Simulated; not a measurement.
## I(V) of Au(110) + 1 layer Al(110) / 5.0 Å vacuum / Au(110)

Aim: the current through Au(110) + 1 layer Al(110) / 5.0 Å vacuum / Au(110) against voltage, with the density solved under bias.

Program: an electronic-structure code. Level of theory: plane-wave DFT, PBE, PAW files; density and current solved under bias between two reservoirs (Landauer), atoms on ideal sites. Results are calculated unless marked as measured.

### 1. Starting point

The cell holds 35 atoms: 34 Au and 1 Al. Its edges and angles: a = 2.884 Å, b = 4.078 Å, c = 66.566 Å, α = 90.0°, β = 90.0°, γ = 90.0°. It derives from Au and Al. Regions: left lead, 18 atoms (17 Au and 1 Al); right lead, 17 atoms (17 Au). Vacuum lies along c.

### 2. The bias sweep

The density is solved on a 7×5 mesh with one point along the slab's normal, since vacuum closes the cell; the transmission takes a finer 14×10 mesh, because tunnelling weighs small parts of the zone. The current is taken at 300 K, and the energy step of 0.036 eV resolves that Fermi function; the density is filled with the wider smearing of 0.1 eV, which the coarser mesh needs. The outer part of each lead acts as a reservoir. Both signs of the bias are run because the two electrodes differ.

Input file input.yaml:

```yaml
crystal:
  lattice:
    - [2.8837582304, 0.0, 0.0]
    - [0.0, 4.07825, 0.0]
    - [0.0, 0.0, 66.5660713407]
  atoms:
    - { symbol: Au, position: [0.0, 0.0, 0.1051586771] }
    - { symbol: Au, position: [0.5, 0.5, 0.1268195485] }
    - { symbol: Au, position: [0.0, 0.0, 0.14848042] }
    - { symbol: Au, position: [0.5, 0.5, 0.1701412915] }
    - { symbol: Au, position: [0.0, 0.0, 0.1918021629] }
    - { symbol: Au, position: [0.5, 0.5, 0.2134630344] }
    - { symbol: Au, position: [0.0, 0.0, 0.2351239059] }
    - { symbol: Au, position: [0.5, 0.5, 0.2567847773] }
    - { symbol: Au, position: [0.0, 0.0, 0.2784456488] }
    - { symbol: Au, position: [0.5, 0.5, 0.3001065202] }
    - { symbol: Au, position: [0.0, 0.0, 0.3217673917] }
    - { symbol: Au, position: [0.5, 0.5, 0.3434282632] }
    - { symbol: Au, position: [0.0, 0.0, 0.3650891346] }
    - { symbol: Au, position: [0.5, 0.5, 0.3867500061] }
    - { symbol: Au, position: [0.0, 0.0, 0.4084108776] }
    - { symbol: Au, position: [0.5, 0.5, 0.430071749] }
    - { symbol: Au, position: [0.0, 0.0, 0.4517326205] }
    - { symbol: Al, position: [0.5, 0.5, 0.4731540387] }
    - { symbol: Au, position: [0.5, 0.5, 0.5482673795] }
    - { symbol: Au, position: [0.0, 0.0, 0.569928251] }
    - { symbol: Au, position: [0.5, 0.5, 0.5915891224] }
    - { symbol: Au, position: [0.0, 0.0, 0.6132499939] }
    - { symbol: Au, position: [0.5, 0.5, 0.6349108654] }
    - { symbol: Au, position: [0.0, 0.0, 0.6565717368] }
    - { symbol: Au, position: [0.5, 0.5, 0.6782326083] }
    - { symbol: Au, position: [0.0, 0.0, 0.6998934798] }
    - { symbol: Au, position: [0.5, 0.5, 0.7215543512] }
    - { symbol: Au, position: [0.0, 0.0, 0.7432152227] }
    - { symbol: Au, position: [0.5, 0.5, 0.7648760941] }
    - { symbol: Au, position: [0.0, 0.0, 0.7865369656] }
    - { symbol: Au, position: [0.5, 0.5, 0.8081978371] }
    - { symbol: Au, position: [0.0, 0.0, 0.8298587085] }
    - { symbol: Au, position: [0.5, 0.5, 0.85151958] }
    - { symbol: Au, position: [0.0, 0.0, 0.8731804515] }
    - { symbol: Au, position: [0.5, 0.5, 0.8948413229] }
kpoints:
  mp_grid: { grid: [7, 5, 1] }
hamiltonian:
  xc: pbe
scf:
  occupations: { method: fermi_dirac, width: 0.1 }
  max_iter: 80
output:
  current_voltage:
    leads: [[7, 9], [25, 27]]
    bias: [0.5, -0.5, 1.0, -1.0]
    kmesh: [14, 10]
    de: 0.036
    electrode_ends: [17, 18]
  write_potential: true
  write_density: true
  volumetric_format: npy
  elf: true
```

On the command line:

```
$ dft run input.yaml --threads 4 --pin off --max-ram 15360MiB --backend cpu --events-out ev --progress --plain --runs-dir out
```

Numbers of over 12 decimals in the logs are rounded to 6 here.

Output:

```text
Engine: dft, aarch64-unknown-linux-gnu
Pseudopotentials: kind: paw
Pseudopotential: Au, paw, valence charge 19, recommended cutoff 420 eV (normal), Au.paw
Pseudopotential: Al, paw, valence charge 3, recommended cutoff 420 eV (normal), Al.paw
Functional definition: PBE
  parameter kappa = 0.804
  parameter beta = 0.066725
  exchange = pbe_x(kappa = kappa, mu = beta*pi^2/3)
  correlation = pbe_c(beta = beta)
Crystal: 35 atoms, lattice volume = 782.863 Å³
Basis set: ecut = 420 eV, 15299 PW (Γ)
Bands: 390, of which v1, the nominal top of the filled ones, is band 325 counted from 1 (324 counted from 0)
Symmetry: 4 space group operations
Space group: Pmm2 (ITA 25), of the structure as read, at distance tolerance 9.2e-5 Å
k-points: 12 of 35
Non-local potential: Au, projectors of the file, l = 0: 3, l = 1: 2, l = 2: 2, l = 3: 1
Non-local potential: Al, projectors of the file, l = 0: 2, l = 1: 2, l = 2: 1
PAW form: soft (Blöchl's): semilocal exchange-correlation on the pseudo side does not see the compensation charge
PAW one-centre angular grid: Au, 590 points (default); XC on 64 Gauss nodes
PAW one-centre angular grid: Al, 110 points (default); XC on 64 Gauss nodes
Initial density: superposition of atomic densities (neutral atoms: chi_scale 0, normalization atom), corrected by the library's trained network
Initial wavefunctions: pseudopotential atomic-orbital guess
Functional: x = pbe(κ = 0.804, μ = 0.219515), c = pbe(β = 0.066725)
SCF iter   1: F=—  HF=-447612.007821 eV  |F-HF|=—  |Δ(HF+E_count)|=         —  Δρ=4.44e-3  dr2=1.85e1  ethr=1.77e-3  ⟨swp⟩=5.9  Hψ=17545  notcnv=0  defer=273
preconditioner: auto → LDOS  [metal: Δε(μ)=0.017 eV  Ē_g=9.787 eV  σ=0.100 eV  W_gap=0.04  n_scr=208 (ndim 8)  ℏωp=25.8 eV  f_vac=0.219  D(μ)=9.50/eV (n_scr^D=30)  β→1.0]
SCF iter   2: F=—  HF=-447611.795792 eV  |F-HF|=—  |Δ(HF+E_count)|=   2.12e-1  Δρ=1.71e-3  dr2=2.63e-1  ethr=1.77e-3  ⟨swp⟩=1.3  Hψ=5401  notcnv=0  defer=381
SCF iter   3: F=—  HF=-447611.787154 eV  |F-HF|=—  |Δ(HF+E_count)|=   8.64e-3  Δρ=6.31e-4  dr2=1.17e-2  ethr=4.06e-5  ⟨swp⟩=2.0  Hψ=5172  notcnv=0  defer=446
SCF iter   4: F=—  HF=-447611.786287 eV  |F-HF|=—  |Δ(HF+E_count)|=   8.67e-4  Δρ=1.68e-4  dr2=4.42e-4  ethr=1.80e-6  ⟨swp⟩=2.3  Hψ=6223  notcnv=0  defer=446
SCF iter   5: F=—  HF=-447611.786185 eV  |F-HF|=—  |Δ(HF+E_count)|=   1.02e-4  Δρ=4.70e-5  dr2=4.17e-5  ethr=6.81e-8  ⟨swp⟩=3.2  Hψ=8545  notcnv=0  defer=446
SCF iter   6: F=—  HF=-447611.786454 eV  |F-HF|=—  |Δ(HF+E_count)|=   2.69e-4  Δρ=1.51e-5  dr2=3.44e-6  ethr=6.43e-9  ⟨swp⟩=2.2  Hψ=6861  notcnv=0  defer=440
SCF iter   7: F=—  HF=-447611.786455 eV  |F-HF|=—  |Δ(HF+E_count)|=   5.05e-7  Δρ=5.53e-6  dr2=4.60e-7  ethr=5.30e-10  ⟨swp⟩=2.2  Hψ=7077  notcnv=0  defer=440
SCF iter   8: F=-447611.786455 eV  HF=-447611.786455 eV  |F-HF|=2.47e-8  |Δ(HF+E_count)|=   5.51e-8  Δρ=1.66e-6  dr2=5.18e-8  ethr=1.54e-11  ⟨swp⟩=15.0  Hψ=22294  notcnv=0
SCF 1 converged in 8 iterations: F = -447611.786455 eV  dr2 = 5.18e-8
  greatest PAW one-centre occupation: 1.000 electrons in one spin orbital (limit 2), on the Au atom at site 16 (counted from 0), in its partial waves of l = 0
bias +0 V, iteration  1: dr2 1.42e-1 eV, mean Fermi level 14.2858 eV
bias +0 V, iteration  2: dr2 1.14e-2 eV, mean Fermi level 14.2834 eV
bias +0 V, iteration  3: dr2 1.09e-3 eV, mean Fermi level 14.2859 eV
bias +0 V, iteration  4: dr2 1.29e-4 eV, mean Fermi level 14.2861 eV
bias +0 V, iteration  5: dr2 5.28e-6 eV, mean Fermi level 14.2864 eV
bias +0 V, iteration  6: dr2 1.02e-7 eV, mean Fermi level 14.2864 eV
bias +0 V, iteration  7: dr2 4.94e-9 eV, mean Fermi level 14.2864 eV
bias +0.5 V, iteration  1: dr2 7.46e1 eV, mean Fermi level 14.2649 eV
bias +0.5 V, iteration  2: dr2 1.02e1 eV, mean Fermi level 14.2675 eV
bias +0.5 V, iteration  3: dr2 3.06e-1 eV, mean Fermi level 14.2782 eV
bias +0.5 V, iteration  4: dr2 1.91e-3 eV, mean Fermi level 14.2793 eV
bias +0.5 V, iteration  5: dr2 2.87e-5 eV, mean Fermi level 14.2794 eV
bias +0.5 V, iteration  6: dr2 1.02e-5 eV, mean Fermi level 14.2795 eV
bias +0.5 V, iteration  7: dr2 1.15e-6 eV, mean Fermi level 14.2795 eV
bias +0.5 V, iteration  8: dr2 1.37e-7 eV, mean Fermi level 14.2795 eV
bias +0.5 V, iteration  9: dr2 2.51e-8 eV, mean Fermi level 14.2795 eV
bias -0.5 V, iteration  1: dr2 1.27e-2 eV, mean Fermi level 14.2924 eV
bias -0.5 V, iteration  2: dr2 1.45e-3 eV, mean Fermi level 14.2928 eV
bias -0.5 V, iteration  3: dr2 1.02e-4 eV, mean Fermi level 14.2933 eV
bias -0.5 V, iteration  4: dr2 2.94e-5 eV, mean Fermi level 14.2934 eV
bias -0.5 V, iteration  5: dr2 2.96e-7 eV, mean Fermi level 14.2934 eV
bias -0.5 V, iteration  6: dr2 6.10e-8 eV, mean Fermi level 14.2934 eV
bias +1 V, iteration  1: dr2 1.33e-2 eV, mean Fermi level 14.2710 eV
bias +1 V, iteration  2: dr2 1.45e-3 eV, mean Fermi level 14.2719 eV
bias +1 V, iteration  3: dr2 2.73e-5 eV, mean Fermi level 14.2723 eV
bias +1 V, iteration  4: dr2 1.61e-5 eV, mean Fermi level 14.2726 eV
bias +1 V, iteration  5: dr2 6.30e-7 eV, mean Fermi level 14.2725 eV
bias +1 V, iteration  6: dr2 6.14e-8 eV, mean Fermi level 14.2725 eV
bias -1 V, iteration  1: dr2 1.53e-2 eV, mean Fermi level 14.2992 eV
bias -1 V, iteration  2: dr2 1.24e-3 eV, mean Fermi level 14.2990 eV
bias -1 V, iteration  3: dr2 1.44e-4 eV, mean Fermi level 14.2998 eV
bias -1 V, iteration  4: dr2 3.16e-5 eV, mean Fermi level 14.2999 eV
bias -1 V, iteration  5: dr2 3.75e-7 eV, mean Fermi level 14.2999 eV
bias -1 V, iteration  6: dr2 6.32e-8 eV, mean Fermi level 14.2999 eV
transmission: 150 of 1488 steps passed
transmission: 299 of 1488 steps passed
[...]
transmission: 1680 of 1680 steps passed
WARN: The output density's exchange-correlation potential varies sharply where the density is thin. Do not read a vacuum level from v_tot or v_xc, or from such a field of the output density. On a cell that repeats whose density bears no net charge and no dipole along the vacuum's axis use v_es (v_loc + v_h of the components); under efield.dipole_correction with no amplitude use v_es + v_field, which holds any externa [...]
SCF converged after 8 iterations
Free energy (F): -447611.786455 eV
Harris-Foulkes:  -447611.786455 eV  (|F-HF|=2.47e-8)
Internal energy: -447611.470115 eV  (E = F + TS)
E sigma→0 (E₀):  -447611.628285 eV
Entropy (-TS):   -0.316340 eV (-9.038 meV/atom)
Fermi energy:    14.273135 eV
--- Per-component energies (eV) ---
  E_band       = -11072.305282
  E_kinetic    = 20594.590580
  E_local      = -1037954.168919  (includes V_loc(G=0)·N_el)
  E_nonlocal   = 2534.834027
  E_hartree    = 512719.515997
  E_xc         = -7793.357397
  E_vxc        = -9388.692494  (∫ρ·V_xc dr)
  E_paw        = -330496.931492  (= ΣΔE_a)
  E_vpaw       = -12297.969090  (= ΣTr[D̂ρ^β])
  E_aug_tail   = 0.050376  (compensation charges beyond the density's cutoff)
  E_ewald      = 392783.996713
  E_smearing   = -0.316340  (= −TS)
  E_closure    = 0.000000  (closes the sum)
  Σ components = -447611.786455   (vs F -447611.786455, Δ=0.00e0)
--- Band table (eV; the first three rows and the last of 12) ---
  k-point 0: bands = [... 321 lower, 12.8859, 13.0057, 13.5246, 13.6754, 14.2515, 14.4088, 15.0848, 15.1160, ... 61 higher]
  k-point 1: bands = [... 321 lower, 12.8046, 12.8826, 12.9950, 13.3610, 13.5321, 13.6027, 13.6803, 14.0432, ... 61 higher]
  k-point 2: bands = [... 321 lower, 12.4283, 12.4355, 12.5071, 12.5168, 12.5238, 12.5292, 12.5919, 12.6223, ... 61 higher]
  k-point 11: bands = [... 321 lower, 15.2236, 15.4125, 15.6494, 15.7822, 15.8076, 15.9576, 16.3150, 16.3477, ... 61 higher]
--- Current–voltage curve ---
  leads      : [7, 9] from 7.00 to 30.07 and [25, 27] from 36.50 to 59.57 Å, reservoirs outside 21.68 and 44.89
  electrodes : end at 31.50 and 36.50 Å
  density    : 411 bands, filled at a thermal energy of 1.000e-1 eV; current at 300 K
  bias (V)   current (A)   every other point   every other energy   edges, levels   drop (V)   electrons moved   misfit (meV)   iterations
        +0      0.0000e0            0.0000e0             0.0000e0        0.0000e0     +0.000            0.00e0          102.9   7
      +0.5     2.5718e-6           2.3485e-6            2.5751e-6      1.7764e-10     +0.472           1.17e-2          102.3   9
      -0.5    -2.5624e-6          -2.5574e-6           -2.5591e-6      2.1865e-10     -0.479          -1.21e-2          103.1   6
        +1     5.0257e-6           4.8757e-6            5.0243e-6      2.3133e-10     +0.953           2.37e-2          102.8   6
        -1    -5.0316e-6          -5.0618e-6           -5.0296e-6      4.5991e-11     -0.960          -2.43e-2          102.8   6
  At 0 V the conductance is 5.2409e-6 S, 4.4563e13 S/m².
```

Wall time 43 min (4 threads of Arm Neoverse V1, shared host); peak memory 7.9 GiB; 2.6 h of CPU time.

The column dr2 measures how far the density is from self-consistency, as an energy; F and HF (Harris–Foulkes) agree once it is small.

Numbers from this step:

* free energy: -447611.7865 eV
* energy at zero smearing: -447611.6283 eV
* Fermi energy: 14.27 eV
* conductance at 0 V: 4.46e13 S/m²
* conductance at 0 V per cell: 0.06764 G₀
* current at 0.5 V: 2.57e-6 A
* voltage drop at 0.5 V: 0.4719 V
* current at -0.5 V: -2.56e-6 A
* voltage drop at -0.5 V: -0.4792 V
* current at 1 V: 5.03e-6 A
* voltage drop at 1 V: 0.9528 V
* current at -1 V: -5.03e-6 A
* voltage drop at -1 V: -0.9605 V
* cell area: 11.76 Å²
* I/V at the lowest positive bias, per cell: 0.06639 G₀

Cell area 11.761 Å². The current through one cell, I by bias:

```tsv
bias (V)	current through one cell, I (μA)
-1.000	-5.03
-0.500	-2.56
0.000	0
0.500	2.57
1.000	5.03
```

Curves for up to five of the biases; the window between the two Fermi levels is ±V/2. The transmission per spin, zone mean by energy, zero at the mean Fermi level; read off at these points:

```tsv
energy (eV)	0 V	0.5 V	-0.5 V	1 V	-1 V
-0.792	-	-	-	0.0384	0.0491
-0.720	-	-	-	0.0403	0.0428
-0.648	-	-	-	0.0445	0.0488
-0.612	-	-	-	0.0447	0.0506
-0.540	-	0.0469	0.0544	0.0509	0.0531
-0.468	-	0.0506	0.0520	0.0541	0.0541
-0.396	-	0.0563	0.0546	0.0557	0.0545
-0.360	-	0.0565	0.0538	0.0509	0.0541
-0.288	0.0477	0.0618	0.0628	0.0527	0.0603
-0.216	0.0592	0.0626	0.0618	0.0560	0.0633
-0.144	0.0574	0.0643	0.0630	0.0611	0.0622
-0.108	0.0623	0.0670	0.0669	0.0622	0.0610
-0.036	0.0692	0.0687	0.0637	0.0627	0.0565
0.000	0.0681	0.0638	0.0677	0.0657	0.0589
0.036	0.0678	0.0642	0.0679	0.0691	0.0624
0.108	0.0713	0.0705	0.0670	0.0724	0.0684
0.144	0.0732	0.0684	0.0665	0.0729	0.0684
0.216	0.0763	0.0708	0.0667	0.0550	0.0686
0.288	0.0756	0.0731	0.0702	0.0702	0.0812
0.360	-	0.0737	0.0725	0.0687	0.0729
0.396	-	0.0792	0.0772	0.0760	0.0752
0.468	-	0.0829	0.0814	0.0823	0.0728
0.540	-	0.0820	0.0818	0.0811	0.0889
0.612	-	-	-	0.0844	0.0789
0.648	-	-	-	0.0885	0.0795
0.720	-	-	-	0.0888	0.0833
0.792	-	-	-	0.0899	0.0867
```

The open channels of the leads at 0 V, zone mean by energy, zero at the Fermi level:

```tsv
energy (eV)	channels left	channels right
-0.288	1.36	1.29
-0.252	1.36	1.36
-0.216	1.36	1.36
-0.180	1.36	1.39
-0.144	1.39	1.39
-0.108	1.42	1.42
-0.072	1.42	1.42
-0.036	1.42	1.42
0.000	1.42	1.45
0.036	1.45	1.42
0.072	1.42	1.42
0.108	1.42	1.42
0.144	1.42	1.42
0.180	1.42	1.44
0.216	1.44	1.42
0.252	1.44	1.44
0.288	1.44	1.44
```

Hartree potential energy less that at 0 V, planar mean against z:

```tsv
z (Å)	0.5 V (eV)	-0.5 V (eV)	1 V (eV)	-1 V (eV)
0	-0.0124	0.00139	-0.0204	0.00522
5	0.208	-0.214	0.418	-0.426
10	0.241	-0.241	0.482	-0.482
15	0.236	-0.238	0.474	-0.476
20	0.232	-0.232	0.466	-0.465
25	0.231	-0.233	0.466	-0.469
30	0.235	-0.239	0.473	-0.479
35	-0.152	0.168	-0.308	0.337
40	-0.235	0.247	-0.481	0.493
45	-0.242	0.248	-0.489	0.496
50	-0.248	0.249	-0.498	0.498
55	-0.254	0.253	-0.509	0.507
60	-0.254	0.254	-0.508	0.509
65	-0.0825	0.0709	-0.159	0.144
```

Valence density in the ca plane at fractional y = 0.500, with atoms of Au and Al within 0.2 Å of it. It is the smooth field of the valence electrons, not physical close to the nuclei.

Ten even steps from '0' (0 e/Å³) to '9' (13 e/Å³), each cell a mean:
```
00000000000000000000000000000000000000000000
11000000110000011100000000000000000001100000
55200003652000136510000000000000000025530000
99410015984000169830000000000000000049941001
77300014873000158620000000000000000037841000
33100001331000023210000000000000000013310000
00000000000000000000000000000000000000000000
00000000000000000000000000000000000000000000
```
Columns run along c (16.0 Å, from fractional 0.34 to 0.58 of the cell), rows up along a (2.9 Å). Atoms in or near the plane, at fractional coordinates: Au at (0.34, 0.50), Au at (0.39, 0.50), Au at (0.43, 0.50), Al at (0.47, 0.50), Au at (0.55, 0.50).

Electrostatic potential energy in the ca plane at fractional y = 0.500, with atoms of Au and Al within 0.2 Å of it. With pseudopotentials it is smooth inside the atoms' cores, unlike the true potential.

Ten even steps from '0' (-36 eV) to '9' (19 eV), each cell a mean:
```
88899998889999988899999888999999999998899999
44689986346899853479998666899999999864468998
00269961003798510038986666689999999720026996
00058840001688300017886786689999999610005885
00168850001698400027886676689999999610016885
11479973125899731258987666789999999841147997
66899998678999876789998878899999999987789999
99999999999999999999999989999999999999999999
```
Columns run along c (16.0 Å, from fractional 0.34 to 0.58 of the cell; values clipped at the 3rd and 97th percentile), rows up along a (2.9 Å). Atoms in or near the plane, at fractional coordinates: Au at (0.34, 0.50), Au at (0.39, 0.50), Au at (0.43, 0.50), Al at (0.47, 0.50), Au at (0.55, 0.50).

ELF in the ca plane at fractional y = 0.500, with atoms of Au and Al within 0.2 Å of it. It is the smooth field of the valence electrons, not physical close to the nuclei.

Ten even steps from '0' (0.01) to '9' (0.89), each cell a mean:
```
22211112222111222221123689986300001222221111
44321124443211345432224569997400012344432112
66532235665322466653333114898400012456653223
77642246776322468753342152798500013467764224
77642246775322467653342022798500012467764224
55432235554212355543233337998400012345543213
33321123332211233322124689997300012233322112
22211112221111122221113689986300001222221111
```
Columns run along c (16.0 Å, from fractional 0.34 to 0.58 of the cell), rows up along a (2.9 Å). Atoms in or near the plane, at fractional coordinates: Au at (0.34, 0.50), Au at (0.39, 0.50), Au at (0.43, 0.50), Al at (0.47, 0.50), Au at (0.55, 0.50).

The biased cycles converged, and the potential of a lead differs from one period to the next by at most 103 meV, more than the few hundredths of an eV wanted.

By hand: at 1 V the transmission averages 0.0642 per spin between −V/2 and V/2, so I ≈ G0 T V = 7.748×10⁻⁵ S × 0.0642 × 1 V = 5.0e-6 A, against 5.0e-6 A from the program's sum.

### 3. Slope of the curve

This step: plane-wave DFT, PBE, PAW files; density and current solved under bias between two reservoirs (Landauer), differences of the sweep.

The dI/dV by differences by bias:

```tsv
bias (V)	dI/dV by differences (G0 a cell)
-0.750	0.0637
-0.250	0.0661
0.250	0.0664
0.750	0.0633
```

Rectification, by row:

```tsv
|V| (V)	I(+V) / |I(-V)|
0.5	1.004
1	0.9988
```

### 4. Summary of results

* conductance at 0 V: 4.5e13 S/m²
* current density at -1 V: -4.28e13 A/m²
* current density at -0.5 V: -2.18e13 A/m²
* current density at 0.5 V: 2.19e13 A/m²
* current density at 1 V: 4.27e13 A/m²
* voltage drop at 1 V: 0.953 V

The junction passes 4.3e13 A/m² at 1 V and has a conductance of 4.5e13 S/m² at 0 V. With 0.068 G0 per surface cell the junction lies between tunnelling and contact. 95.3 % of the bias falls between the cuts in the two leads at 1 V, the rest at the reservoirs. From 0.5 to 1 V in size, I/V changes by a factor of 0.98 on the positive branch (near linear) and 0.98 on the negative one (near linear). At ±1 V the two directions differ by 0.12 % (3.8 % on the half mesh), too little to show a rectification. The leads' potential fails to repeat by up to 103 meV, more than the few hundredths of an eV wanted. On every other k-point the current differs by up to 8.7 % (at 0.5 V), a sign, though no proof, that the mesh serves. Spin-orbit coupling is left out, which matters for Au. Al(110) is stretched by 0.75 % in plane to fit Au(110).

[Logs are printed without paths, hosts, clocks, repeated set-up lines and the standing remarks that a program may print on its own settings, such as how far it seeks lower states.]

[Hosts, paths, dates, database ids (printed as entryN), source tags and the programs' standing remarks are cut or masked in the printed files.]
